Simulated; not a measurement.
# NaNF6 (built on the sites of a database entry of NaSbF6): following an unstable mode

Aim: this structure of NaNF6 (built on the sites of a database entry of NaSbF6) is to be tested for unstable modes, and one is followed downhill.

Method: DFT PBEsol, scalar-relativistic, plane waves, PAW.

This is a report of a sequence of runs, with most program output left out.

The structure was built from a prototype and need not be the compound's stable phase.

## (1) Starting point

It takes space group Fm-3m (No. 225, cubic). The conventional cell has a = 7.777 Å, b = 7.777 Å, c = 7.777 Å, α = 90.00°, β = 90.00°, γ = 90.00°. Nearest to Na lie 6 F at 2.33 Å. Nearest to N lie 6 F at 1.55 Å. Nearest to F lie 1 N at 1.55 Å and 1 Na at 2.33 Å. Farther neighbours and most contacts between anions are not listed.

## (2) The dispersion

The cell comes from relaxations at this level that are not shown. Stability and thermal properties need the whole zone. Linear response on a 2×2×2 q mesh gives force constants as far as a supercell of that size would, and the tensors from the zone-centre run are typed in so that the long-range dipole term is interpolated apart.

File input.yaml:

```yaml
crystal:
  lattice:
    - [0.0, 3.8883187031, 3.8883187031]
    - [3.8883187031, 0.0, 3.8883187031]
    - [3.8883187031, 3.8883187031, 0.0]
  atoms:
    - { symbol: Na, position: [0.5, 0.5, 0.5] }
    - { symbol: "N", position: [0.0, 0.0, 0.0] }
    - { symbol: F, position: [0.8001369953, 0.1998630047, 0.1998630047] }
    - { symbol: F, position: [0.1998630047, 0.8001369953, 0.1998630047] }
    - { symbol: F, position: [0.1998630047, 0.8001369953, 0.8001369953] }
    - { symbol: F, position: [0.8001369953, 0.1998630047, 0.8001369953] }
    - { symbol: F, position: [0.1998630047, 0.1998630047, 0.8001369953] }
    - { symbol: F, position: [0.8001369953, 0.8001369953, 0.1998630047] }
kpoints:
  mp_grid: { grid: [6, 6, 6] }
hamiltonian:
  xc: pbesol
scf:
  occupations: { method: fixed }
output:
  eigenvalues: true
phonons:
  method: dfpt
  qmesh: [2, 2, 2]
  temperatures: { t_max: 1000, t_step: 50 }
  qpath:
    path:
      - [[0.0, 0.0, 0.0], [0.5, 0.0, 0.5], [0.625, 0.25, 0.625]]
      - [[0.375, 0.375, 0.75], [0.0, 0.0, 0.0], [0.5, 0.5, 0.5], [0.5, 0.25, 0.75], [0.5, 0.0, 0.5]]
    npoints: 10
  non_analytic_term:
    high_frequency_dielectric_tensor: [[1.9293, 0.0, 0.0], [0.0, 1.9293, 0.0], [0.0, 0.0, 1.9293]]
    born_effective_charges:
      - { species: Na, tensor: [[1.2919, 0.0, 0.0], [0.0, 1.2919, 0.0], [0.0, 0.0, 1.2919]] }
      - { species: "N", tensor: [[3.3514, 0.0, 0.0], [0.0, 3.3514, 0.0], [0.0, 0.0, 3.3514]] }
      - { species: F, tensor: [[-1.6037, 0.0, 0.0], [0.0, -0.359, 0.0], [0.0, 0.0, -0.359]] }
      - { species: F, tensor: [[-0.359, 0.0, 0.0], [0.0, -1.6037, 0.0], [0.0, 0.0, -0.359]] }
      - { species: F, tensor: [[-1.6037, 0.0, 0.0], [0.0, -0.359, 0.0], [0.0, 0.0, -0.359]] }
      - { species: F, tensor: [[-0.359, 0.0, 0.0], [0.0, -1.6037, 0.0], [0.0, 0.0, -0.359]] }
      - { species: F, tensor: [[-0.359, 0.0, 0.0], [0.0, -0.359, 0.0], [0.0, 0.0, -1.6037]] }
      - { species: F, tensor: [[-0.359, 0.0, 0.0], [0.0, -0.359, 0.0], [0.0, 0.0, -1.6037]] }
    source: "zone-centre run at this cell"
```

Launch:

```console
dft run input.yaml --threads 8 --pin off --max-ram 14336MiB --backend cpu --events-out ev --progress --plain --runs-dir out
```

Run time: 60 s. Hardware: 8 threads of Arm Neoverse V2, shared host; peak memory 1.4 GiB; 7.4 min of CPU time.

Numbers from this step:

```
gap on the k-mesh                                       : 1.878 eV
volume per atom                                         : 14.70 Å³
sum-rule residual before enforcement                    : 2.46e-4 eV/Å²
lowest frequency on the path                            : -69.87 cm⁻¹
point group                                             : m-3m
highest frequency on the path or at a solved wavevector : 783.5 cm⁻¹
highest optical mode at the zone centre (no LO-TO term) : 691.2 cm⁻¹
lowest optical zone-centre mode                         : -69.87 cm⁻¹
lowest mode on the q mesh (acoustic modes at Γ apart)   : -69.87 cm⁻¹
```

Frequencies (cm⁻¹) solved at each irreducible wavevector; negative means imaginary. Frequencies by wavevector, by row:

| q in reciprocal lattice units | star | mode 1 | mode 2 | mode 3 | mode 4 | mode 22 | mode 23 | mode 24 |
| --- | --- | --- | --- | --- | --- | --- | --- | --- |
| 0 0 0 | 1 | -69.9 | -69.9 | -69.9 | 0 | 691.2 | 691.2 | 691.2 |
| 0 0 -0.5 | 4 | -69.4 | -69.4 | -67.5 | 42 | 676.2 | 676.2 | 781.4 |
| 0 -0.5 -0.5 | 3 | -69.6 | -63.8 | -63.8 | -15.1 | 696.6 | 696.6 | 715.9 |

Interpolated from a 2×2×2 q mesh, with the LO-TO term (at Γ the limit along the path; where Γ stands inside the path, tables give the limit on arrival). Phonon branches along the path, in cm⁻¹:

| point | branch 1 | branch 2 | branch 3 | branch 4 | branch 21 | branch 22 | branch 23 | branch 24 |
| --- | --- | --- | --- | --- | --- | --- | --- | --- |
| Γ | -70 | -70 | -70 | 0 | 617 | 691 | 691 | 784 |
| halfway | -70 | -68 | -68 | 5 | 617 | 695 | 695 | 751 |
| X | -70 | -64 | -64 | -15 | 616 | 697 | 697 | 716 |
| halfway | -70 | -64 | -64 | -12 | 616 | 694 | 702 | 714 |
| U | -69 | -66 | -65 | 2 | 617 | 686 | 709 | 716 |
| jump to K | -69 | -66 | -65 | 2 | 617 | 686 | 709 | 716 |
| halfway | -69 | -69 | -68 | 9 | 618 | 677 | 697 | 768 |
| Γ | -70 | -70 | -70 | 0 | 617 | 691 | 691 | 784 |
| halfway | -70 | -70 | -69 | 33 | 618 | 684 | 684 | 782 |
| L | -69 | -69 | -68 | 42 | 618 | 676 | 676 | 781 |
| halfway | -69 | -68 | -66 | 44 | 617 | 681 | 691 | 750 |
| W | -68 | -68 | -64 | 4 | 617 | 700 | 705 | 705 |
| halfway | -69 | -65 | -64 | -10 | 617 | 698 | 699 | 712 |
| X | -70 | -64 | -64 | -15 | 616 | 697 | 697 | 716 |

Symmetry leaves 3 wavevectors to solve. The lowest mode among them, the acoustic zeros apart, lies at Γ and is imaginary, 69.9i cm⁻¹, so the energy falls along it.

## (3) The mode frozen in, largest atomic shift 0 Å

The mode followed lies at q = (0, -0.5, -0.5) with frequency 69.6i cm⁻¹, one of the unstable modes though not the softest. At small amplitude the distorted cell has space group no. 128 by a symmetry search on the positions. The undistorted cell that holds it gives the zero of energy on the same k mesh.

System of this step: NaNF6 (built on the sites of a database entry of NaSbF6). The structure is cubic, space group Fm-3m (No. 225). The conventional cell has a = 7.777 Å, b = 7.777 Å, c = 7.777 Å, α = 90.00°, β = 90.00°, γ = 90.00°. Na has 6 F at 2.33 Å nearest. Nearest to N lie 6 F at 1.55 Å. Nearest to F lie 1 N at 1.55 Å and 1 Na at 2.33 Å. F has 1 N at 1.55 Å and 1 Na at 2.33 Å nearest. Farther neighbours and most contacts between anions are not listed.

File input.yaml:

```yaml
crystal:
  lattice:
    - [0.0, -3.8883187031, -3.8883187031]
    - [0.0, 3.8883187031, -3.8883187031]
    - [7.7766374062, 0.0, 0.0]
  atoms:
    - { symbol: Na, position: [0.5, 0.5, 0.0] }
    - { symbol: Na, position: [0.0, 0.0, 0.5] }
    - { symbol: "N", position: [0.5, 0.5, 0.5] }
    - { symbol: "N", position: [0.0, 0.0, 0.0] }
    - { symbol: F, position: [0.5, 0.5, 0.6998630047] }
    - { symbol: F, position: [0.0, 0.0, 0.1998630047] }
    - { symbol: F, position: [0.8001369953, 0.1998630047, 0.0] }
    - { symbol: F, position: [0.3001369953, 0.6998630047, 0.5] }
    - { symbol: F, position: [0.5, 0.5, 0.3001369953] }
    - { symbol: F, position: [0.0, 1.0, 0.8001369953] }
    - { symbol: F, position: [0.1998630047, 0.8001369953, 0.0] }
    - { symbol: F, position: [0.6998630047, 0.3001369953, 0.5] }
    - { symbol: F, position: [0.8001369953, 0.8001369953, 0.0] }
    - { symbol: F, position: [0.3001369953, 0.3001369953, 0.5] }
    - { symbol: F, position: [0.1998630047, 0.1998630047, 0.0] }
    - { symbol: F, position: [0.6998630047, 0.6998630047, 0.5] }
kpoints:
  mp_grid: { grid: [4, 4, 4] }
hamiltonian:
  xc: pbesol
scf:
  occupations: { method: gaussian, width: 0.02 }
output:
  forces: true
  stress: true
  eigenvalues: true
```

It took 2.2 s on 8 threads; peak memory 1 GiB.

Numbers from this step:

| Property | Result |
| --- | --- |
| pressure | 0.006381 GPa |
| energy from the undistorted cell | 0 meV/atom |

At this level the gap is 1.88 eV on the k-mesh of the self-consistent run, which can miss the band edges.

## (4) The mode frozen in, largest atomic shift 0.32 Å

The atoms are moved along the unstable eigenvector, the largest shift by 0.32 Å, with the cell fixed.

File input.yaml:

```yaml
crystal:
  lattice:
    - [0.0, -3.8883187031, -3.8883187031]
    - [0.0, 3.8883187031, -3.8883187031]
    - [7.7766374062, 0.0, 0.0]
  atoms:
    - { symbol: Na, position: [0.5, 0.5, 0.0] }
    - { symbol: Na, position: [0.0, 0.0, 0.5] }
    - { symbol: "N", position: [0.5, 0.5, 0.5] }
    - { symbol: "N", position: [0.0, 0.0, 0.0] }
    - { symbol: F, position: [0.5, 0.5, 0.6998630047] }
    - { symbol: F, position: [0.0, 0.0, 0.1998630047] }
    - { symbol: F, position: [0.8412858857, 0.2410118951, 0.0] }
    - { symbol: F, position: [0.2589881049, 0.6587141143, 0.5] }
    - { symbol: F, position: [0.5, 0.5, 0.3001369953] }
    - { symbol: F, position: [0.0, 1.0, 0.8001369953] }
    - { symbol: F, position: [0.1587141143, 0.7589881049, 0.0] }
    - { symbol: F, position: [0.7410118951, 0.3412858857, 0.5] }
    - { symbol: F, position: [0.7589881049, 0.8412858857, 0.0] }
    - { symbol: F, position: [0.3412858857, 0.2589881049, 0.5] }
    - { symbol: F, position: [0.2410118951, 0.1587141143, 0.0] }
    - { symbol: F, position: [0.6587141143, 0.7410118951, 0.5] }
kpoints:
  mp_grid: { grid: [4, 4, 4] }
hamiltonian:
  xc: pbesol
scf:
  occupations: { method: gaussian, width: 0.02 }
output:
  forces: true
  stress: true
  eigenvalues: true
  write_density: true
  write_potential: true
  elf: true
  volumetric_format: npy
```

Elapsed: 2.9 s, on 8 threads; peak memory 1 GiB.

A gap read on the k-mesh alone can miss the band edges.

Numbers from this step:

```yaml
pressure: -2.164 GPa
gap_on_the_k_mesh: 1.681 eV
energy_from_the_undistorted_cell: -2.902 meV/atom
```

The energy, extrapolated to zero smearing, is -2.90 meV/atom against the undistorted cell.

## (5) Energy along the mode, all amplitudes (two of the runs are shown above)

An imaginary frequency means negative curvature, so the energy should fall and then rise again as anharmonic terms take over.

Numbers from this step:

* depth at the lowest point sampled: 2.902 meV/atom
* largest atomic shift at that point: 0.32 Å

Table of energy from the parent by largest atomic shift:

| largest atomic shift (Å) | energy from the parent (meV/atom) |
| --- | --- |
| 0.000 | 0 |
| 0.040 | -0.134 |
| 0.080 | -0.517 |
| 0.140 | -1.43 |
| 0.220 | -2.75 |
| 0.320 | -2.90 |
| 0.450 | 3.80 |
| 0.600 | 28.5 |

Displacement at unit largest shift by atom:

| atom | x (Å) | y (Å) | z (Å) | size |
| --- | --- | --- | --- | --- |
| Na1 | 0.00 | 0.00 | 0.00 | 0.00 |
| Na2 | 0.00 | 0.00 | 0.00 | 0.00 |
| N3 | 0.00 | 0.00 | 0.00 | 0.00 |
| N4 | 0.00 | 0.00 | 0.00 | 0.00 |
| F5 | 0.00 | 0.00 | 0.00 | 0.00 |
| F6 | 0.00 | 0.00 | 0.00 | 0.00 |
| F7 | 0.00 | 0.00 | -1.00 | 1.00 |
| F8 | 0.00 | 0.00 | 1.00 | 1.00 |
| F9 | 0.00 | 0.00 | 0.00 | 0.00 |
| F10 | 0.00 | 0.00 | 0.00 | 0.00 |
| F11 | 0.00 | 0.00 | 1.00 | 1.00 |
| F12 | 0.00 | 0.00 | -1.00 | 1.00 |
| F13 | 0.00 | 1.00 | 0.00 | 1.00 |
| F14 | 0.00 | -1.00 | 0.00 | 1.00 |
| F15 | 0.00 | -1.00 | 0.00 | 1.00 |
| F16 | 0.00 | 1.00 | 0.00 | 1.00 |

The lowest of the steps tried is at 0.32 Å, 2.90 meV/atom below the parent; the bottom of the well need not coincide with a step.

## (6) Relaxing from the distorted cell

Starting from the lowest point found, all atoms and the cell are let go, so that strain and other modes of the same symmetry can join in.

Changes to input.yaml since step 4:

```diff
@@ -27,3 +27,3 @@
 scf:
-  occupations: { method: gaussian, width: 0.02 }
+  occupations: { method: fixed }
 output:
@@ -32,5 +32,6 @@
   eigenvalues: true
-  write_density: true
-  write_potential: true
-  elf: true
-  volumetric_format: npy
+relax:
+  adjacent_minimum: "off"
+  f_tol: 0.002
+  max_steps: 120
+  cell: { stress_tol: 0.03 }
```

Wall time 40 s (8 threads); peak memory 1.1 GiB.

The steps of the relaxation:

| step | energy less that of the first step (eV) | largest force component (eV/Å) | pressure (GPa) | volume (Å³) |
| --- | --- | --- | --- | --- |
| 1 | 0.0000 | 0.5272 | -2.16 | 235.15 |
| 2 | -0.0847 | 0.3104 | -1.12 | 231.94 |
| 3 | -0.2228 | 0.0794 | 0.27 | 224.87 |
| 4 | -0.3281 | 0.2096 | -0.24 | 218.36 |
| 5 | -0.3270 | 0.1352 | -0.40 | 222.19 |
| 6 | -0.3357 | 0.1104 | -0.39 | 222.56 |
| 7 | -0.3541 | 0.0431 | 0.01 | 220.65 |
| 8 | -0.3565 | 0.0294 | 0.19 | 220.20 |
| 9 | -0.3514 | 0.0037 | -0.03 | 221.28 |
| 10 | -0.3520 | 0.0003 | 0.00 | 221.18 |
| 11* | -0.3061 | 0.0013 | -0.44 | 221.18 |
| 12 | -0.3383 | 0.0385 | 0.03 | 215.50 |
| 13 | -0.3318 | 0.0039 | 0.01 | 217.24 |
| 14 | -0.3319 | 0.0008 | 0.00 | 217.21 |
| 15* | -0.3141 | 0.0003 | -0.10 | 217.21 |
| 16 | -0.3189 | 0.0011 | 0.00 | 216.33 |
| 17* | -0.3143 | 0.0012 | -0.02 | 216.33 |

Relaxation steps marked * repeat the geometry before them on a plane-wave basis chosen anew for their cell, so energy and pressure can jump there.

The run keeps the 16 symmetry operations that it works with, so distortions that break them were not tested.

| conventional cell, symmetrised | before | after | change |
| --- | --- | --- | --- |
| a (Å) | 5.499 | 5.280 | -4.0 % |
| b (Å) | 5.499 | 5.280 | -4.0 % |
| c (Å) | 7.777 | 7.760 | -0.2 % |
| volume (Å³/atom) | 14.70 | 13.52 | -8.0 % |

The atoms that moved most (Å, as changes of fractional coordinates times the final cell):

| atom | dx | dy | dz | length |
| --- | --- | --- | --- | --- |
| F12 | 0.000 | 0.126 | -0.430 | 0.448 |
| F15 | 0.000 | -0.430 | 0.126 | 0.448 |
| F11 | 0.000 | 0.126 | 0.430 | 0.448 |
| F16 | 0.000 | 0.430 | 0.126 | 0.448 |
| F7 | 0.000 | -0.126 | -0.430 | 0.448 |
| F14 | 0.000 | -0.430 | -0.126 | 0.448 |
| F13 | 0.000 | 0.430 | -0.126 | 0.448 |
| F8 | 0.000 | -0.126 | 0.430 | 0.448 |

The relaxed structure:

```xyz
16
Lattice="0.0000 -3.7336 -3.7336 0.0000 3.7336 -3.7336 7.7596 0.0000 0.0000" Properties=species:S:1:pos:R:3 pbc="T T T"
Na    0.0000    0.0000   -3.7336
Na    3.8798    0.0000    0.0000
N     3.8798    0.0000   -3.7336
N     0.0000    0.0000    0.0000
F     5.4496    0.0000   -3.7336
F     1.5698    0.0000    0.0000
F     0.0000   -2.3670   -4.4709
F     3.8798    1.3666   -2.9963
F     2.3100    0.0000   -3.7336
F     6.1898    3.7336   -3.7336
F     0.0000    2.3670   -2.9963
F     3.8798   -1.3666   -4.4709
F     0.0000    0.7373   -6.1006
F     3.8798   -0.7373   -2.3670
F     0.0000   -0.7373   -1.3666
F     3.8798    0.7373   -5.1002
```

Numbers from this step:

| Item | Value |
| --- | --- |
| pressure | -0.01614 GPa |
| gap on the k-mesh | 1.961 eV |
| volume per atom | 13.52 Å³ |

The distorted start has space group P4/mnc; the relaxation ends in P4/mnc.

## (7) The phases reached

The phases reached along the modes that were followed are set side by side.

Energies are those of the first relaxation, on the mesh of the frozen mode; space group, volume and gap are those of the last relaxation. Phases, by row:

| mode frozen in | space group | energy from parent (meV/atom) | volume (Å³/atom) | gap on mesh (eV) | lowest zone-centre optical mode (cm⁻¹) | largest shift (Å) |
| --- | --- | --- | --- | --- | --- | --- |
| parent | Fm-3m | 0 | 14.7 | 1.878 | – | – |
| q = (0, 0, 0), 70i cm⁻¹ | I4/m | -22.59 | 13.51 | 1.987 | -55.9 | 0.747 |
| q = (0, 0, 0), 70i cm⁻¹ | R-3 | -49.2 | 11.59 | 2.099 | 55.3 | 0.876 |
| q = (0, 0, 0), 70i cm⁻¹ | C2/m | -46.02 | 12.38 | 2.019 | -49.5 | 1.281 |
| q = (0, -0.5, -0.5), 70i cm⁻¹ | P4/mnc | -22.55 | 13.52 | 1.961 | – | 0.748 |

## (8) Results

```json
{
 "unstable mode of the parent": "q = (0, -0.5, -0.5), 70i cm⁻¹",
 "depth at the lowest point sampled": "2.90 meV/atom",
 "largest atomic shift at that point": "0.32 Å",
 "space group reached (within 0.01 Å)": "P4/mnc",
 "energy gained over the parent (first relaxation, on the mesh of the frozen mode)": "22.5 meV/atom",
 "volume per atom, phase reached": "13.5 Å³",
 "gap on the k-mesh, phase reached": "1.96 eV"
}
```

In words: Along this mode the structure falls into P4/mnc, 22.5 meV/atom below the parent. At the parent's cell the well is 2.902 meV/atom deep on the steps tried, with its lowest point at a shift of 0.32 Å. Relaxing atoms and cell changes the gain by +19.64 meV/atom against the lowest step (energies at zero smearing). Most of the total comes from this relaxation. The modes of the phase reached were not computed on this path. Of the 4 patterns followed to their end from this parent, this one ends 26.7 meV/atom above the lowest, R-3. Each path keeps the symmetry of its pattern, so a lower phase may lie along a pattern not tried. The program warns that the interpolation holds no quadrupole term, so branches close to Γ can be off in this crystal. The starting cell was built on a prototype and not taken from a measurement, so the phase need not exist.

[Logs are printed without paths, hosts, clocks, repeated set-up lines and the standing remarks that a program may print on its own settings, such as how far it seeks lower states.]

[Hosts, paths, dates, database ids (printed as entryN), source tags and the programs' standing remarks are cut or masked in the printed files.]
